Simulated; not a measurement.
# CeO2/CaF2: short-period superlattices, part 2 of 3

How do the layer thicknesses change the gap of CeO2/CaF2? The crystals are CeO2 fluorite(111) and CaF2 fluorite(111), on a common net of side 3.878 Å (+0.4 % and -0.5 % against typed lattice constants near PBE's). Layer spacings come from each crystal relaxed along the normal on that net, and the joins take bond lengths estimated from both crystals. The stacks are then relaxed. The first steps treat the bulk crystals alone.

PBE DFT, plane waves, PAW files (the session's first sound run).

So far, gap on the k-mesh (eV): step 3 (band edges, strain 0.0045, crystal CeO2 fluorite(111)) 1.89; step 5 (the bulk crystal and its band edges, strain -0.0047, crystal CaF2 fluorite(111)) 7.17.

**9. Relaxing the interfaces, stack CeO2 3 / CaF2 12, atomic layers of each crystal 3×12**

This step: PBE DFT, plane waves, PAW files.

System of this step: CeO2 (3) / CaF2 (12). The cell holds 15 atoms: 2 O, 1 Ce, 8 F and 4 Ca. Its edges and angles: a = 3.878 Å, b = 3.878 Å, c = 16.089 Å, α = 83.1°, β = 96.9°, γ = 120.0°. Regions: 0: CeO2, 3 atoms (2 O and 1 Ce); 1: CaF2, 12 atoms (8 F and 4 Ca). The structure's axis is c.

input.yaml reads:

```yaml
crystal:
  lattice:
    - [3.878, 0.0, 0.0]
    - [-1.939, 3.3584465159, 0.0]
    - [-1.939, 1.119482172, 15.9323803571]
  atoms:
    - { symbol: O, position: [0.0, 0.0, 0.0] }
    - { symbol: Ce, position: [0.3497463941, 0.6502536059, 0.0492391822] }
    - { symbol: O, position: [0.6994927882, 0.3005072118, 0.0984783645] }
    - { symbol: F, position: [0.3992403584, 0.6007596416, 0.1977210753] }
    - { symbol: Ca, position: [0.7493917059, 0.2506082941, 0.2481751176] }
    - { symbol: F, position: [0.0995430533, -0.0995430533, 0.29862916] }
    - { symbol: F, position: [0.7994768172, 0.2005231828, 0.3984304517] }
    - { symbol: Ca, position: [0.1496281647, -0.1496281647, 0.448884494] }
    - { symbol: F, position: [0.4997795121, 0.5002204879, 0.4993385364] }
    - { symbol: F, position: [0.199713276, -0.199713276, 0.5991398281] }
    - { symbol: Ca, position: [0.5498646235, 0.4501353765, 0.6495938704] }
    - { symbol: F, position: [0.9000159709, 0.0999840291, 0.7000479128] }
    - { symbol: F, position: [0.5999497348, 0.4000502652, 0.7998492045] }
    - { symbol: Ca, position: [0.9501010823, 0.0498989177, 0.8503032469] }
    - { symbol: F, position: [0.3002524297, -0.3002524297, 0.9007572892] }
kpoints:
  mp_grid: { grid: [8, 8, 2] }
scf:
  occupations: { method: fixed }
  max_iter: 120
hamiltonian:
  xc: pbe
output:
  eigenvalues: false
  forces: true
relax:
  f_tol: 0.02
  max_steps: 40
```

Launch:

```console
> dft run input.yaml --threads 4 --pin off --max-ram 10240MiB --backend cpu --events-out ev --progress --plain --runs-dir out
```

The job ended after 20 s (4 threads of Intel Xeon Platinum 8488C (Sapphire Rapids), shared host; peak memory 1 GiB; 78 s of CPU time).

Relaxation path:

| step | energy less that of the first step (eV) | largest force component (eV/Å) |
| --- | --- | --- |
| 1 | 0.0000 | 0.5850 |
| 2 | -0.0415 | 0.1798 |
| 3 | -0.0448 | 0.1097 |
| 4 | -0.0462 | 0.0111 |
| 5 | -0.0462 | 0.0111 |

The atoms that moved most (Å):

| atom | dx | dy | dz | length |
| --- | --- | --- | --- | --- |
| F15 | 0.000 | 0.000 | -0.084 | 0.084 |
| F4 | 0.000 | 0.000 | 0.084 | 0.084 |
| Ca14 | 0.000 | 0.000 | -0.037 | 0.037 |
| Ca5 | 0.000 | 0.000 | 0.037 | 0.037 |
| F12 | 0.000 | 0.000 | -0.028 | 0.028 |
| F7 | 0.000 | 0.000 | 0.028 | 0.028 |
| F13 | 0.000 | 0.000 | -0.025 | 0.025 |
| F6 | 0.000 | 0.000 | 0.025 | 0.025 |

Numbers from this step:

```yaml
free_energy: -21474.6689 eV
fermi_energy: 5.928 eV
```

The largest force component on a free atom ends at 0.011 eV/Å.

**10. Band edges of the superlattice, atomic layers of each crystal 3×12**

Another period, with its own band edges.

input.yaml reads:

```yaml
crystal:
  lattice:
    - [3.878, 0.0, 0.0]
    - [-1.939, 3.3584465159, 0.0]
    - [-1.939, 1.119482172, 15.9323803571]
  atoms:
    - { symbol: O, position: [0.0001186699, -0.0001186699, 0.0003557256] }
    - { symbol: Ce, position: [0.3497463941, 0.6502536059, 0.0492391822] }
    - { symbol: O, position: [0.6993741183, 0.3006258817, 0.0981226389] }
    - { symbol: F, position: [0.4009906799, 0.5990093201, 0.2029720766] }
    - { symbol: Ca, position: [0.7501696386, 0.2498303614, 0.2505090017] }
    - { symbol: F, position: [0.1000580678, -0.1000580678, 0.300174148] }
    - { symbol: F, position: [0.800064243, 0.199935757, 0.4001925874] }
    - { symbol: Ca, position: [0.1499281468, -0.1499281468, 0.4497842763] }
    - { symbol: F, position: [0.4998231899, 0.5001768101, 0.4994694595] }
    - { symbol: F, position: [0.1996695982, -0.1996695982, 0.5990089049] }
    - { symbol: Ca, position: [0.5495646413, 0.4504353587, 0.6486940882] }
    - { symbol: F, position: [0.8994285452, 0.1005714548, 0.6982857771] }
    - { symbol: F, position: [0.5994347203, 0.4005652797, 0.7983042165] }
    - { symbol: Ca, position: [0.9493231495, 0.0506768505, 0.8479693627] }
    - { symbol: F, position: [0.2985021083, -0.2985021083, 0.8955062879] }
kpoints:
  mp_grid: { grid: [8, 8, 2] }
  band_path: { path: [VBM, CBM], npoints: 24 }
scf:
  occupations: { method: fixed }
  max_iter: 120
hamiltonian:
  xc: pbe
output:
  eigenvalues: true
  write_potential: true
  write_density: true
  volumetric_format: npy
```

It took 56 s on 4 threads; peak memory 0.99 GiB; 3.7 min of CPU time.

This step gave:

```yaml
free_energy: -21474.6694 eV
gap_on_the_k_mesh: 2.084 eV
gap_on_path: 2.072 eV, by band count; negative where bands overlap
edge_places_on_path: 0, 0.4965 1/A along the path
```

Electronic bands along the path, in eV, zero at the Fermi level (highest filled level under fixed occupations); v1 is the highest filled band, c1 the lowest empty one:

| point | v4 | v3 | v2 | v1 | c1 | c2 | c3 | c4 |
| --- | --- | --- | --- | --- | --- | --- | --- | --- |
| VBM | -1.19 | -0.52 | -0.32 | 0.01 | 2.12 | 2.16 | 2.21 | 2.29 |
| halfway | -1.04 | -0.50 | -0.30 | -0.06 | 2.11 | 2.14 | 2.18 | 2.21 |
| CBM | -0.86 | -0.45 | -0.24 | -0.19 | 2.08 | 2.11 | 2.16 | 2.20 |

The searched edges give 2.07 eV, against 2.08 eV on the mesh.

**11. Minibands and complex bands along the stacking, atomic layers of each crystal 3×12**

This step: PBE DFT, plane waves, PAW files; complex bands by layer matching along the plane's normal.

input.yaml: that of step 10 with these lines changed.

```diff
@@ -23,3 +23,2 @@
   mp_grid: { grid: [8, 8, 2] }
-  band_path: { path: [VBM, CBM], npoints: 24 }
 scf:
@@ -31,4 +30,6 @@
   eigenvalues: true
-  write_potential: true
-  write_density: true
-  volumetric_format: npy
+  transmission:
+    leads: [[0, 0]]
+    kpoints: [[0.0, 0.0], [-0.5, 0.0]]
+    e_range: [-1.5, 3.57]
+    de: 0.07
```

Wall time 18 s (4 threads); peak memory 0.97 GiB.

This step gave:

* decay constant at the filling level, zone centre: 0.5985 Å⁻¹
* decay constant at the filling level, slowest listed point: 0.5985 Å⁻¹

Lower lead, k parallel (0, 0); values up to 1.131 1/Å, a degenerate pair printed once or twice; energies at which all values exceed this have no row. Table of Im kz of the slowest decaying states by energy, zero at the highest filled level on the SCF mesh:

| energy (eV) | decay 1 (Å⁻¹) | decay 2 (Å⁻¹) | decay 3 (Å⁻¹) | decay 4 (Å⁻¹) |
| --- | --- | --- | --- | --- |
| -1.5000 | 0.311 | 0.579 | 0.579 | 0.716 |
| -1.2200 | 0.214 | 0.656 | 0.721 | 0.971 |
| -1.0100 | 0.273 | 0.692 | 0.726 | 0.983 |
| -0.7300 | 0.222 | 0.720 | 0.732 | 0.999 |
| -0.5200 | 0.389 | 0.724 | 0.736 | 1.01 |
| -0.2400 | 0.467 | 0.680 | 0.741 | 1.03 |
| -0.0300 | 0.504 | 0.694 | 0.694 | 0.744 |
| 0.2500 | 0.538 | 0.734 | 0.759 | 0.804 |
| 0.5300 | 0.563 | 0.730 | 0.763 | 0.864 |
| 0.7400 | 0.578 | 0.726 | 0.764 | 0.901 |
| 1.0200 | 0.599 | 0.714 | 0.766 | 0.963 |
| 1.2300 | 0.620 | 0.691 | 0.770 | 1.000 |
| 1.5100 | 0.650 | 0.778 | 0.986 | - |
| 1.7200 | 0.641 | 0.790 | 0.976 | - |
| 2.0000 | 0.537 | 0.691 | 0.829 | 0.867 |
| 2.2800 | 0.463 | 0.766 | 0.805 | 0.877 |
| 2.4900 | 0.517 | 0.732 | 0.751 | 0.962 |
| 2.7700 | 0.326 | 0.662 | 0.810 | 0.843 |
| 2.9800 | 0.461 | 0.702 | 0.849 | 0.853 |
| 3.2600 | 0.465 | 0.724 | 0.888 | 0.888 |
| 3.4700 | 0.457 | 0.736 | 0.835 | 0.899 |

Lower lead, k parallel (-0.5, 0); values up to 1.131 1/Å, a degenerate pair printed once or twice; energies at which all values exceed this have no row. Table of Im kz of the slowest decaying states by energy, zero at the highest filled level on the SCF mesh:

| energy (eV) | decay 1 (Å⁻¹) | decay 2 (Å⁻¹) | decay 3 (Å⁻¹) | decay 4 (Å⁻¹) |
| --- | --- | --- | --- | --- |
| -1.5000 | 0.312 | 0.580 | 0.606 | 0.700 |
| -1.2200 | 0.404 | 0.643 | 0.665 | 0.697 |
| -1.0100 | 0.421 | 0.585 | 0.690 | 0.706 |
| -0.7300 | 0.541 | 0.590 | 0.763 | 0.768 |
| -0.5200 | 0.586 | 0.786 | 0.795 | 0.835 |
| -0.2400 | 0.338 | 0.543 | 0.820 | 0.824 |
| -0.0300 | 0.619 | 0.834 | 0.849 | 0.994 |
| 0.2500 | 0.694 | 0.728 | 0.816 | 0.889 |
| 0.5300 | 0.713 | 0.807 | 0.929 | 1.05 |
| 0.7400 | 0.727 | 0.822 | 0.962 | 1.04 |
| 1.0200 | 0.741 | 0.835 | 1.01 | 1.06 |
| 1.2300 | 0.749 | 0.814 | 0.871 | 0.981 |
| 1.5100 | 0.759 | 0.777 | 0.933 | 1.05 |
| 1.7200 | 0.756 | 0.769 | 0.957 | 1.04 |
| 2.0000 | 0.707 | 0.818 | 0.830 | 0.980 |
| 2.2800 | 0.693 | 0.719 | 1.02 | 1.04 |
| 2.4900 | 0.668 | 0.781 | 0.839 | 1.06 |
| 2.7700 | 0.715 | 0.719 | 0.985 | 0.990 |
| 2.9800 | 0.599 | 0.681 | 0.734 | 1.04 |
| 3.2600 | 0.672 | 0.710 | 0.761 | 1.05 |
| 3.4700 | 0.671 | 0.709 | 0.782 | 1.04 |

At +1.02 eV, the grid energy nearest the filling level (the middle of the gap on the SCF mesh), the slowest state at the listed wavevectors decays with κ = 0.599 Å⁻¹, its amplitude falling by e over 1.7 Å.

**12. Relaxation, stack CeO2 12 / CaF2 12, atomic layers of each crystal 12×12**

This step: PBE DFT, plane waves, PAW files.

System of this step: CeO2 (12) / CaF2 (12). The cell holds 24 atoms: 8 O, 4 Ce, 8 F and 4 Ca. Its edges and angles: a = 3.878 Å, b = 3.878 Å, c = 25.455 Å, α = 85.6°, β = 94.4°, γ = 120.0°. Regions: 0: CeO2, 12 atoms (8 O and 4 Ce); 1: CaF2, 12 atoms (8 F and 4 Ca). The structure's axis is c.

input.yaml reads:

```yaml
crystal:
  lattice:
    - [3.878, 0.0, 0.0]
    - [-1.939, 3.3584465159, 0.0]
    - [-1.939, 1.119482172, 25.3561839147]
  atoms:
    - { symbol: O, position: [0.0, 0.0, 0.0] }
    - { symbol: Ce, position: [0.343646365, 0.656353635, 0.0309390949] }
    - { symbol: O, position: [0.6872927299, 0.3127072701, 0.0618781898] }
    - { symbol: O, position: [0.3746285569, 0.6253714431, 0.1238856708] }
    - { symbol: Ce, position: [0.7182749219, 0.2817250781, 0.1548247657] }
    - { symbol: O, position: [0.0619212868, -0.0619212868, 0.1857638605] }
    - { symbol: O, position: [0.7492571138, 0.2507428862, 0.2477713415] }
    - { symbol: Ce, position: [0.0929034788, -0.0929034788, 0.2787104364] }
    - { symbol: O, position: [0.4365498438, 0.5634501562, 0.3096495313] }
    - { symbol: O, position: [0.1238856708, -0.1238856708, 0.3716570123] }
    - { symbol: Ce, position: [0.4675320357, 0.5324679643, 0.4025961072] }
    - { symbol: O, position: [0.8111784007, 0.1888215993, 0.4335352021] }
    - { symbol: F, position: [0.4986312212, 0.5013687788, 0.4958936635] }
    - { symbol: Ca, position: [0.8425320357, 0.1574679643, 0.5275961072] }
    - { symbol: F, position: [0.1864328503, -0.1864328503, 0.5592985509] }
    - { symbol: F, position: [0.8740026642, 0.1259973358, 0.6220079927] }
    - { symbol: Ca, position: [0.2179034788, -0.2179034788, 0.6537104364] }
    - { symbol: F, position: [0.5618042934, 0.4381957066, 0.6854128801] }
    - { symbol: F, position: [0.2493741073, -0.2493741073, 0.7481223219] }
    - { symbol: Ca, position: [0.5932749219, 0.4067250781, 0.7798247657] }
    - { symbol: F, position: [0.9371757365, 0.0628242635, 0.8115272094] }
    - { symbol: F, position: [0.6247455504, 0.3752544496, 0.8742366512] }
    - { symbol: Ca, position: [0.968646365, 0.031353635, 0.9059390949] }
    - { symbol: F, position: [0.3125471795, -0.3125471795, 0.9376415386] }
kpoints:
  mp_grid: { grid: [8, 8, 2] }
scf:
  occupations: { method: fixed }
  max_iter: 120
hamiltonian:
  xc: pbe
output:
  eigenvalues: false
  forces: true
relax:
  f_tol: 0.02
  max_steps: 40
```

Elapsed: 64 s, on 4 threads; peak memory 1.8 GiB; 4.2 min of CPU time.

The steps of the relaxation:

| step | energy less that of the first step (eV) | largest force component (eV/Å) |
| --- | --- | --- |
| 1 | 0.0000 | 0.6317 |
| 2 | -0.0536 | 0.1987 |
| 3 | -0.0565 | 0.1974 |
| 4 | -0.0611 | 0.0160 |
| 5 | -0.0611 | 0.0160 |

The atoms that moved most (Å):

| atom | dx | dy | dz | length |
| --- | --- | --- | --- | --- |
| F24 | 0.000 | 0.000 | -0.078 | 0.078 |
| F13 | 0.000 | 0.000 | 0.078 | 0.078 |
| O12 | 0.000 | 0.000 | -0.034 | 0.034 |
| O1 | 0.000 | 0.000 | 0.034 | 0.034 |
| Ca23 | 0.000 | 0.000 | -0.028 | 0.028 |
| Ca14 | 0.000 | 0.000 | 0.028 | 0.028 |
| Ce11 | 0.000 | 0.000 | -0.023 | 0.023 |
| Ce2 | 0.000 | 0.000 | 0.023 | 0.023 |

The largest force component on a free atom ends at 0.016 eV/Å.

**13. Band edges of the superlattice, atomic layers of each crystal 12×12**

input.yaml reads:

```yaml
crystal:
  lattice:
    - [3.878, 0.0, 0.0]
    - [-1.939, 3.3584465159, 0.0]
    - [-1.939, 1.119482172, 25.3561839147]
  atoms:
    - { symbol: O, position: [0.0004468715, -0.0004468715, 0.0013412215] }
    - { symbol: Ce, position: [0.3439523896, 0.6560476104, 0.0318574764] }
    - { symbol: O, position: [0.6875720632, 0.3124279368, 0.0627164997] }
    - { symbol: O, position: [0.374690304, 0.625309696, 0.1240711058] }
    - { symbol: Ce, position: [0.7183446102, 0.2816553898, 0.1550339413] }
    - { symbol: O, position: [0.0619460357, -0.0619460357, 0.1858381109] }
    - { symbol: O, position: [0.749232365, 0.250767635, 0.2476970912] }
    - { symbol: Ce, position: [0.0928337905, -0.0928337905, 0.2785012608] }
    - { symbol: O, position: [0.4364880967, 0.5635119033, 0.3094640963] }
    - { symbol: O, position: [0.1236063375, -0.1236063375, 0.3708187024] }
    - { symbol: Ce, position: [0.4672260111, 0.5327739889, 0.4016777257] }
    - { symbol: O, position: [0.8107315291, 0.1892684709, 0.4321939806] }
    - { symbol: F, position: [0.4996525283, 0.5003474717, 0.4989574924] }
    - { symbol: Ca, position: [0.8428940815, 0.1571059185, 0.5286821959] }
    - { symbol: F, position: [0.1866569862, -0.1866569862, 0.5599709751] }
    - { symbol: F, position: [0.8742994325, 0.1257005675, 0.6228981592] }
    - { symbol: Ca, position: [0.2180484268, -0.2180484268, 0.6541452405] }
    - { symbol: F, position: [0.5618161559, 0.4381838441, 0.6854485222] }
    - { symbol: F, position: [0.2493622448, -0.2493622448, 0.7480866799] }
    - { symbol: Ca, position: [0.5931299739, 0.4068700261, 0.7793899616] }
    - { symbol: F, position: [0.9368789682, 0.0631210318, 0.8106370429] }
    - { symbol: F, position: [0.6245214145, 0.3754785855, 0.873564227] }
    - { symbol: Ca, position: [0.9682843192, 0.0317156808, 0.9048530062] }
    - { symbol: F, position: [0.3115258724, -0.3115258724, 0.9345777097] }
kpoints:
  mp_grid: { grid: [8, 8, 2] }
  band_path: { path: [VBM, CBM], npoints: 24 }
scf:
  occupations: { method: fixed }
  max_iter: 120
hamiltonian:
  xc: pbe
output:
  eigenvalues: true
  write_potential: true
  write_density: true
  volumetric_format: npy
```

Wall time 3.9 min (4 threads); peak memory 1.9 GiB.

The searched edges give 1.94 eV, as on the mesh.

Between step 7 and this run (24 atoms and atomic layers of each crystal 12×12) the value for the gap on the k-mesh moves from 2.09 eV to 1.94 eV.

**14. Minibands and complex bands along the stacking, atomic layers of each crystal 12×12**

This step: PBE DFT, plane waves, PAW files; complex bands by layer matching along the plane's normal.

input.yaml: that of step 13 with these lines changed.

```diff
@@ -32,3 +32,2 @@
   mp_grid: { grid: [8, 8, 2] }
-  band_path: { path: [VBM, CBM], npoints: 24 }
 scf:
@@ -40,4 +39,6 @@
   eigenvalues: true
-  write_potential: true
-  write_density: true
-  volumetric_format: npy
+  transmission:
+    leads: [[0, 0]]
+    kpoints: [[0.0, 0.0], [-0.5, 0.0]]
+    e_range: [-1.5, 3.44]
+    de: 0.07
```

Wall time 41 s (4 threads); peak memory 1.8 GiB; 2.2 min of CPU time.

(Continued in part 3 of 3.)

[Logs are printed without paths, hosts, clocks, repeated set-up lines and the standing remarks that a program may print on its own settings, such as how far it seeks lower states.]

[Hosts, paths, dates, database ids (printed as entryN), source tags and the programs' standing remarks are cut or masked in the printed files.]
